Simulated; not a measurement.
**1T-PtSeTe monolayer in a perpendicular field**

Aim: how the 1T-PtSeTe monolayer screens a field along its normal, and what the field does to its bands. A positive field points along +c.

Calculated with an electronic-structure code; plane-wave DFT, PBE-D3(BJ), built-in PAW, in the first sound run; inputs show where later runs differ.

**1. The starting structure**

The cell holds 3 atoms: 1 Te, 1 Pt and 1 Se. Cell: a = 3.885 Å, b = 3.885 Å, c = 20.332 Å, α = 90.0°, β = 90.0°, γ = 120.0°. Vacuum lies along c.

**2. Relaxing the slab**

The starting cell is a guess, so the in-plane lattice and the atoms are relaxed first, with the slab cut off from its images along the normal. The program lengthens the vector along the normal by itself, so c and the volume that it reports differ from the typed ones.

Input file input.yaml:

```yaml
crystal:
  lattice:
    - [3.885, 0.0, 0.0]
    - [-1.9425, 3.3645086937, 0.0]
    - [0.0, 0.0, 20.3323254811]
  atoms:
    - { symbol: Te, position: [0.6666666667, 0.3333333333, 0.4426448912] }
    - { symbol: Pt, position: [0.0, 0.0, 0.5096184016] }
    - { symbol: Se, position: [0.3333333333, 0.6666666667, 0.5573551088] }
  periodic: [true, true, false]
kpoints:
  mp_grid: { grid: [12, 12, 1] }
hamiltonian:
  xc: pbe
  dispersion: d3bj
scf:
  occupations: { method: fermi_dirac, width: 0.05 }
  convergence: { dr2_threshold: 1.0e-09 }
relax:
  f_tol: 0.004
  max_steps: 90
  cell: {}
output:
  write_potential: true
  write_density: true
  volumetric_format: npy
```

Launch:

```bash
dft run input.yaml --threads 2 --pin off --max-ram 3072MiB --backend cpu --events-out ev --progress --plain --runs-dir out
```

Numbers of over 12 decimals in the logs are rounded to 6 here.

The log of the run:

```text
Warning: crystal.periodic: the lattice vector that does not repeat stood 0.000° off the slab's normal, 20.332 Å along it as the deck builds it. The run solves the slab on a vector along the normal, 28.465 Å long, with every atom where it was (on the deck's vector they left 18.00 Å outside them, and the widest stretch free of ions among them is 1.36 Å). A fractional position that the run reports is one of the run's ce [...]
Warning: relax.cell: scf.convergence.dr2_threshold = 1e-9 eV is looser than the 1.97256488699e-10 eV advised for a relaxation that steers and ends on the stress (1e-10 eV for each atom of the cell: 3, times the square of relax.cell.stress_2d_tol = 0.05 N/m over 12.3 Å (the atoms' height at the walk's start and 5 Å past either face), 4.054e-2 GPa, over a crystal's default 0.05). What an SCF threshold leaves in a stress goes as its square root, and in the free energy as the threshold itself, and one threshold admits the most on a small cell: [figures from the program's tests cut] Set scf.convergence.dr2_threshold to 1.97256488699e-10 eV or tighter. [rest of the remark cut]
crystal.periodic: the lattice vector that does not repeat stood 0.000° off the slab's normal, 20.332 Å along it as the deck builds it. The run solves the slab on a vector along the normal, 28.465 Å long, with every atom where it was (on the deck's vector they left 18.00 Å outside them, and the widest stretch free of ions among them is 1.36 Å). A fractional position that the run reports is one of the run's cell, which [...]
Engine: dft, aarch64-unknown-linux-gnu
Pseudopotentials: kind: paw
Pseudopotential: Te, paw, valence charge 16, recommended cutoff 420 eV (normal), Te.paw
Pseudopotential: Pt, paw, valence charge 18, recommended cutoff 420 eV (normal), Pt.paw
Pseudopotential: Se, paw, valence charge 16, recommended cutoff 420 eV (normal), Se.paw
Functional definition: PBE
  parameter kappa = 0.804
  parameter beta = 0.066725
  exchange = pbe_x(kappa = kappa, mu = beta*pi^2/3)
  correlation = pbe_c(beta = beta)
Crystal: 3 atoms, lattice volume = 372.065 Å³
Basis set: ecut = 420 eV, 7367 PW (Γ), exchange–correlation on 54×54×384 points (8 copies of the dense FFT grid, shifted against one another)
Bands: 30, of which v1, the nominal top of the filled ones, is band 25 counted from 1 (24 counted from 0)
Symmetry: 6 space group operations
Space group: P3m1 (ITA 156), of the structure as read, at distance tolerance 7.2e-5 Å
k-points: 19 of 144 (time reversal used)
Non-local potential: Te, projectors of the file, l = 0: 2, l = 1: 2, l = 2: 2, l = 3: 2
Non-local potential: Pt, projectors of the file, l = 0: 3, l = 1: 2, l = 2: 2, l = 3: 1
Non-local potential: Se, projectors of the file, l = 0: 2, l = 1: 2, l = 2: 3, l = 3: 1
PAW form: soft (Blöchl's): semilocal exchange-correlation on the pseudo side does not see the compensation charge
PAW one-centre angular grid: Te, 590 points (default); XC on 64 Gauss nodes
PAW one-centre angular grid: Pt, 590 points (default); XC on 64 Gauss nodes
PAW one-centre angular grid: Se, 590 points (default); XC on 64 Gauss nodes
Initial density: superposition of atomic densities (neutral atoms: chi_scale 0, normalization atom), corrected by the library's trained network
Initial wavefunctions: pseudopotential atomic-orbital guess
Functional: x = pbe(κ = 0.804, μ = 0.219515), c = pbe(β = 0.066725)
SCF iter   1: F=—  HF=-24973.558318 eV  |F-HF|=—  |Δ(HF+E_count)|=         —  Δρ=1.63e-3  dr2=2.18e-2  ethr=1.77e-3  ⟨swp⟩=15.1  Hψ=4083  notcnv=0
preconditioner: auto → Resta (q_TF=auto, 1.953 Å⁻¹)  ε∞=1.9  [insulator: Δε(μ)=0.639 eV  Ē_g=9.271 eV  σ=0.050 eV  W_gap=1.00  n_scr=46 (ndim 8)  ℏωp=9.0 eV  f_vac=0.784  D(μ)=0.01/eV (n_scr^D=0)  ε∞_Penn≈1.9  vacuum switching on, ρ_ref=6.2e-3 e/Å³]
SCF iter   2: F=—  HF=-24973.551849 eV  |F-HF|=—  |Δ(HF+E_count)|=   6.47e-3  Δρ=1.07e-3  dr2=2.79e-2  ethr=4.36e-5  ⟨swp⟩=4.2  Hψ=1517  notcnv=0  defer=2
SCF iter   3: F=—  HF=-24973.550386 eV  |F-HF|=—  |Δ(HF+E_count)|=   1.46e-3  Δρ=6.63e-4  dr2=1.12e-2  ethr=4.36e-5  ⟨swp⟩=3.5  Hψ=1088  notcnv=0  defer=2
SCF iter   4: F=—  HF=-24973.549609 eV  |F-HF|=—  |Δ(HF+E_count)|=   7.78e-4  Δρ=3.12e-4  dr2=1.86e-3  ethr=2.25e-5  ⟨swp⟩=2.4  Hψ=785  notcnv=0  defer=2
SCF iter   5: F=—  HF=-24973.549544 eV  |F-HF|=—  |Δ(HF+E_count)|=   6.49e-5  Δρ=8.98e-5  dr2=7.57e-5  ethr=3.73e-6  ⟨swp⟩=3.1  Hψ=925  notcnv=0  defer=2
SCF iter   6: F=—  HF=-24973.549555 eV  |F-HF|=—  |Δ(HF+E_count)|=   1.09e-5  Δρ=3.40e-5  dr2=3.96e-6  ethr=1.51e-7  ⟨swp⟩=3.3  Hψ=1032  notcnv=0  defer=2
SCF iter   7: F=—  HF=-24973.549680 eV  |F-HF|=—  |Δ(HF+E_count)|=   1.25e-4  Δρ=1.46e-5  dr2=6.15e-7  ethr=7.92e-9  ⟨swp⟩=3.3  Hψ=1127  notcnv=0  defer=2
SCF iter   8: F=—  HF=-24973.549681 eV  |F-HF|=—  |Δ(HF+E_count)|=   6.72e-7  Δρ=4.40e-6  dr2=1.04e-7  ethr=1.23e-9  ⟨swp⟩=3.2  Hψ=1140  notcnv=0  defer=2
SCF iter   9: F=—  HF=-24973.549681 eV  |F-HF|=—  |Δ(HF+E_count)|=   8.54e-8  Δρ=1.02e-6  dr2=8.48e-9  ethr=2.07e-10  ⟨swp⟩=2.8  Hψ=897  notcnv=0  defer=2
SCF iter  10: F=-24973.549681 eV  HF=-24973.549681 eV  |F-HF|=1.98e-9  |Δ(HF+E_count)|=   7.91e-9  Δρ=2.89e-7  dr2=5.63e-10  ethr=2.00e-12  ⟨swp⟩=10.9  Hψ=4799  notcnv=0
SCF 1 converged in 10 iterations: F = -24973.549681 eV  dr2 = 5.63e-10
  greatest PAW one-centre occupation: 1.000 electrons in one spin orbital (limit 2), on the Pt atom at site 1 (counted from 0), in its partial waves of l = 0
relax step   1: F+E_penalty+E_count = -24973.54968075 eV  Δ(F+E_penalty+E_count) = +0.000e0 eV  max|allowed force component| = 3.120e0 eV/Å  Δτ_max = 0.0000 Å  P = +5.493 N/m  Ω = 372.065 Å³  fix = [c, alpha, beta]  reactions: c +0.000 N/m  (10 SCF iters, accepted)
Crystal: 3 atoms, lattice volume = 374.898 Å³
Basis set: ecut = 420 eV, 7427 PW (Γ), exchange–correlation on 54×54×384 points (8 copies of the dense FFT grid, shifted against one another)
Initial density: handed on by an earlier stage of this run
Initial wavefunctions: those handed on with the density
iter 1 solved again at ethr=1.29e-4 eV; its pass at ethr=3.10e-3 eV (dr2=6.43e-2 eV) is discarded
SCF iter   1: F=—  HF=-24974.054925 eV  |F-HF|=—  |Δ(HF+E_count)|=         —  Δρ=6.74e-3  dr2=6.55e-2  ethr=1.29e-4  ⟨swp⟩=2.3  Hψ=3912  notcnv=0
preconditioner: auto → Resta (q_TF=auto, 1.950 Å⁻¹)  ε∞=2.1  [insulator: Δε(μ)=1.041 eV  Ē_g=8.761 eV  σ=0.050 eV  W_gap=1.00  n_scr=46 (ndim 8)  ℏωp=9.0 eV  f_vac=0.773  D(μ)=0.00/eV (n_scr^D=0)  ε∞_Penn≈2.1  vacuum switching on, ρ_ref=5.6e-3 e/Å³]
[...]
Basis set: ecut = 420 eV, 7235 PW (Γ), exchange–correlation on 54×54×384 points (8 copies of the dense FFT grid, shifted against one another)
iter 1 solved again at ethr=8.92e-6 eV; its pass at ethr=3.10e-3 eV (dr2=4.46e-3 eV) is discarded
SCF iter   1: F=—  HF=-24974.061741 eV  |F-HF|=—  |Δ(HF+E_count)|=         —  Δρ=1.48e-3  dr2=4.61e-3  ethr=8.92e-6  ⟨swp⟩=3.2  Hψ=4130  notcnv=0
preconditioner: auto → Resta (q_TF=auto, 1.957 Å⁻¹)  ε∞=2.1  [insulator: Δε(μ)=1.009 eV  Ē_g=8.738 eV  σ=0.050 eV  W_gap=1.00  n_scr=46 (ndim 8)  ℏωp=9.1 eV  f_vac=0.771  D(μ)=0.00/eV (n_scr^D=0)  ε∞_Penn≈2.1  vacuum switching on, ρ_ref=5.5e-3 e/Å³]
SCF iter   2: F=—  HF=-24974.061374 eV  |F-HF|=—  |Δ(HF+E_count)|=   3.67e-4  Δρ=8.00e-4  dr2=3.23e-3  ethr=8.92e-6  ⟨swp⟩=2.9  Hψ=901  notcnv=0
SCF iter   3: F=—  HF=-24974.061296 eV  |F-HF|=—  |Δ(HF+E_count)|=   7.84e-5  Δρ=5.35e-4  dr2=3.48e-3  ethr=6.46e-6  ⟨swp⟩=2.5  Hψ=824  notcnv=0
SCF iter   4: F=—  HF=-24974.061118 eV  |F-HF|=—  |Δ(HF+E_count)|=   1.78e-4  Δρ=3.01e-4  dr2=9.60e-4  ethr=6.46e-6  ⟨swp⟩=2.4  Hψ=735  notcnv=0
SCF iter   5: F=—  HF=-24974.061032 eV  |F-HF|=—  |Δ(HF+E_count)|=   8.56e-5  Δρ=1.03e-4  dr2=4.49e-5  ethr=1.92e-6  ⟨swp⟩=2.3  Hψ=799  notcnv=0
SCF iter   6: F=—  HF=-24974.061042 eV  |F-HF|=—  |Δ(HF+E_count)|=   9.71e-6  Δρ=2.25e-5  dr2=3.28e-6  ethr=8.97e-8  ⟨swp⟩=2.3  Hψ=832  notcnv=0
SCF iter   7: F=—  HF=-24974.061149 eV  |F-HF|=—  |Δ(HF+E_count)|=   1.07e-4  Δρ=4.73e-6  dr2=1.43e-7  ethr=6.55e-9  ⟨swp⟩=3.5  Hψ=1105  notcnv=0
SCF iter   8: F=—  HF=-24974.061149 eV  |F-HF|=—  |Δ(HF+E_count)|=   5.72e-8  Δρ=1.68e-6  dr2=1.63e-8  ethr=2.87e-10  ⟨swp⟩=3.8  Hψ=1297  notcnv=0
SCF iter   9: F=—  HF=-24974.061149 eV  |F-HF|=—  |Δ(HF+E_count)|=   1.81e-9  Δρ=5.85e-7  dr2=2.98e-9  ethr=3.26e-11  ⟨swp⟩=3.6  Hψ=1255  notcnv=0
SCF iter  10: F=-24974.061149 eV  HF=-24974.061149 eV  |F-HF|=9.46e-11  |Δ(HF+E_count)|=  3.42e-10  Δρ=1.69e-7  dr2=2.92e-10  ethr=2.00e-12  ⟨swp⟩=11.7  Hψ=4095  notcnv=0
SCF 3 converged in 10 iterations: F = -24974.061149 eV  dr2 = 2.92e-10
relax step   3: F+E_penalty+E_count = -24974.06114904 eV  Δ(F+E_penalty+E_count) = -1.687e-2 eV  max|allowed force component| = 4.957e-2 eV/Å  Δτ_max = 0.0444 Å  P = -0.409 N/m  Ω = 367.427 Å³  energy of the carried Pulay correction = +2.193e-4 eV  fix = [c, alpha, beta]  reactions: c -0.000 N/m  (10 SCF iters, accepted)
[...]
relax step   4: F+E_penalty+E_count = -24974.06229648 eV  Δ(F+E_penalty+E_count) = -1.147e-3 eV  max|allowed force component| = 2.267e-2 eV/Å  Δτ_max = 0.0058 Å  P = -0.071 N/m  Ω = 365.050 Å³  energy of the carried Pulay correction = +3.328e-4 eV  fix = [c, alpha, beta]  reactions: c -0.000 N/m  (8 SCF iters, accepted)
[...]
relax step   5: F+E_penalty+E_count = -24974.06235989 eV  Δ(F+E_penalty+E_count) = -6.342e-5 eV  max|allowed force component| = 3.585e-3 eV/Å  Δτ_max = 0.0010 Å  P = -0.005 N/m  Ω = 364.680 Å³  energy of the carried Pulay correction = +3.505e-4 eV  fix = [c, alpha, beta]  reactions: c -0.000 N/m  (7 SCF iters, accepted)
Initial wavefunctions: pseudopotential atomic-orbital guess (no wavefunctions were taken with the density)
iter 1 solved again at ethr=2.11e-6 eV; its pass at ethr=3.10e-3 eV (dr2=1.05e-3 eV) is discarded
SCF iter   1: F=—  HF=-24974.061927 eV  |F-HF|=—  |Δ(HF+E_count)|=         —  Δρ=1.55e-5  dr2=1.56e-7  ethr=2.11e-6  ⟨swp⟩=5.8  Hψ=5881  notcnv=0
eigensolver tolerance schedule: the retry pair's looser diagonalisation over-reported the residual by 6737.69 of it (diagonalisation noise at an unbounded share of the residual, at the tolerance the schedule requests for it); recorded, not acted on — ethr = c·dr2/N_el stays at c = 1.0e-1
SCF iter   2: F=—  HF=-24974.062037 eV  |F-HF|=—  |Δ(HF+E_count)|=   1.10e-4  Δρ=8.52e-6  dr2=1.25e-7  ethr=3.13e-10  ⟨swp⟩=5.3  Hψ=1881  notcnv=0
SCF iter   3: F=—  HF=-24974.062037 eV  |F-HF|=—  |Δ(HF+E_count)|=   3.75e-8  Δρ=5.49e-6  dr2=2.59e-7  ethr=2.50e-10  ⟨swp⟩=2.8  Hψ=1119  notcnv=0
SCF iter   4: F=—  HF=-24974.062037 eV  |F-HF|=—  |Δ(HF+E_count)|=   1.55e-8  Δρ=2.06e-6  dr2=8.05e-8  ethr=2.50e-10  ⟨swp⟩=2.8  Hψ=847  notcnv=0
SCF iter   5: F=—  HF=-24974.062037 eV  |F-HF|=—  |Δ(HF+E_count)|=   6.44e-9  Δρ=1.05e-6  dr2=3.15e-9  ethr=1.61e-10  ⟨swp⟩=2.1  Hψ=814  notcnv=0
SCF iter   6: F=-24974.062037 eV  HF=-24974.062037 eV  |F-HF|=1.49e-10  |Δ(HF+E_count)|=    0.00e0  Δρ=3.41e-7  dr2=3.57e-10  ethr=2.00e-12  ⟨swp⟩=14.4  Hψ=5029  notcnv=0
SCF 6 converged in 6 iterations: F = -24974.062037 eV  dr2 = 3.57e-10
relax step   6: F+E_penalty+E_count = -24974.06203689 eV  Δ(F+E_penalty+E_count) = +3.230e-4 eV  max|allowed force component| = 3.506e-3 eV/Å  Δτ_max = 0.0000 Å  P = -0.006 N/m  Ω = 364.680 Å³  fix = [c, alpha, beta]  reactions: c -0.000 N/m  stress off target by 6.37e-3 N/m on what of the cell is left free  SCF on the basis re-selected at this cell (its energy is not comparable with the rows above)  (6 SCF iters)
basis re-selected at this cell: Δ(F+E_penalty+E_count) = +3.230e-4 eV, ΔP = -0.001 N/m vs the last step (what re-selecting the basis moved, of the pressure what is left beyond the Pulay correction that the steps carried, after the strain that the cell walked since its last selection, with what the two solves' SCF thresholds leave and, on support functions, any second-order correction that the steps lacked; it is no m [...]
SCF converged after 6 iterations
Free energy (F): -24974.062037 eV
Harris-Foulkes:  -24974.062037 eV  (|F-HF|=1.49e-10)
Internal energy: -24974.062027 eV  (E = F + TS)
E sigma→0 (E₀):  -24974.062032 eV
Entropy (-TS):   -0.000010 eV (-0.003 meV/atom)
Fermi energy:    -4.696813 eV
--- Per-component energies (eV) ---
  E_band       = -1720.036630
  E_kinetic    = 936.346758
  E_local      = -106932.131075  (includes V_loc(G=0)·N_el)
  E_nonlocal   = -706.170065
  E_hartree    = 52969.167910
  E_xc         = -490.116071
  E_vxc        = -504.898832  (∫ρ·V_xc dr)
  E_paw        = -16028.622290  (= ΣΔE_a)
  E_vpaw       = -451.517708  (= ΣTr[D̂ρ^β])
  E_aug_tail   = -0.000594  (compensation charges beyond the density's cutoff)
  E_ewald      = 45278.427764
  E_disp       = -0.964364  (pairwise vdW)
  E_smearing   = -0.000010  (= −TS)
  E_closure    = 0.000000  (closes the sum)
  Σ components = -24974.062037   (vs F -24974.062037, Δ=0.00e0)
--- Forces (eV/Å), atoms counted from 1 ---
  atom   1  Te     0.00000000     0.00000000     0.00094131
  atom   2  Pt     0.00000000    -0.00000000     0.00256384
  atom   3  Se    -0.00000000    -0.00000000    -0.00350624
  max |Σ_I F_I| component: 1.09e-6 eV/Å
--- 2D stress c σ (N/m, compression-positive) ---
       -0.006372      -0.000000       0.000000
       -0.000000      -0.006372      -0.000000
        0.000000      -0.000000      -0.000000
  P = ½ c Tr σ = -0.0064 N/m
--- Band table (eV; the first three rows and the last of 19) ---
  k-point 0: bands = [... 21 lower, -6.9369, -5.8160, -5.1564, -5.1564, -2.4563, -2.4563, -1.3486, -0.3509, ... 1 higher]
  k-point 1: bands = [... 21 lower, -7.0721, -5.7504, -5.3099, -5.1867, -2.9976, -2.5808, -1.1239, -0.1773, ... 1 higher]
  k-point 2: bands = [... 21 lower, -7.4247, -5.7770, -5.3982, -5.3393, -3.8736, -2.7990, -0.6874, 0.1168, ... 1 higher]
  k-point 18: bands = [... 21 lower, -8.1191, -7.5107, -6.6128, -6.4400, -4.1871, -3.4301, -0.2051, 1.5915, ... 1 higher]
  the weakly bound empty levels are not read free of the cell's end (no_gap_told)
--- Relaxed structure (5 steps of the walk, 5 accepted, 1 SCFs on fresh bases) ---
  F+E_penalty+E_count = -24974.06203689 eV   max|allowed force component| = 3.506e-3 eV/Å   (the final SCF, on the basis selected at the relaxed cell)
  cell:  # Å, volume = 364.6797 Å³
    - [3.846250, -2.868060500903065e-18, 0]
    - [-1.923125, 3.330950, 0]
    - [0, 0, 28.464651]
  atoms:
    - { symbol: Te, position: [0.666667, 0.333333, 0.310700] }
    - { symbol: Pt, position: [-1.6902951466818902e-18, 0, 0.360904] }
    - { symbol: Se, position: [0.333333, 0.666667, 0.406718] }
```

It took 2 min on 2 threads of Arm Neoverse N1, shared host; peak memory 0.64 GiB; 3.9 min of CPU time.

The steps of the relaxation:

| step | energy less that of the first step (eV) | largest force component (eV/Å) | volume (Å³) |
| --- | --- | --- | --- |
| 1 | 0.0000 | 3.1195 | 372.06 |
| 2 | -0.4946 | 0.2891 | 374.90 |
| 3 | -0.5115 | 0.0496 | 367.43 |
| 4 | -0.5126 | 0.0227 | 365.05 |
| 5 | -0.5127 | 0.0036 | 364.68 |
| 6* | -0.5124 | 0.0035 | 364.68 |

Relaxation steps marked * repeat the geometry before them on a plane-wave basis chosen anew for their cell, so energy and pressure can jump there.

Forces are held to the 6 operations that the run works with; a distortion that breaks them can't arise in this run.

| cell as run | before | after | change |
| --- | --- | --- | --- |
| a (Å) | 3.885 | 3.846 | -1.0 % |
| b (Å) | 3.885 | 3.846 | -1.0 % |

The atoms that moved most (Å, along periodic axes as changes of fractional coordinates times the final cell, across vacuum about the mean position):

| atom | dx | dy | dz | length |
| --- | --- | --- | --- | --- |
| Se3 | 0.000 | 0.000 | 0.245 | 0.245 |
| Te1 | 0.000 | 0.000 | -0.156 | 0.156 |
| Pt2 | 0.000 | 0.000 | -0.089 | 0.089 |

Final coordinates:

```xyz
3
Lattice="3.8463 0.0000 0.0000 -1.9231 3.3310 0.0000 0.0000 0.0000 28.4647" Properties=species:S:1:pos:R:3
Te    1.9231    1.1103    8.8440
Pt    0.0000    0.0000   10.2730
Se    0.0000    2.2206   11.5771
```

The lattice constant a goes from 3.885 to 3.846 Å.

(Continued in part 2 of 3.)

[Logs are printed without paths, hosts, clocks, repeated set-up lines and the standing remarks that a program may print on its own settings, such as how far it seeks lower states.]

[Hosts, paths, dates, database ids (printed as entryN), source tags and the programs' standing remarks are cut or masked in the printed files.]

[Maps of the electrostatic potential energy from the program leave out the sawtooth potential of an applied field or a dipole correction, so their vacuum need not be flat; planar profiles and work functions include it.]
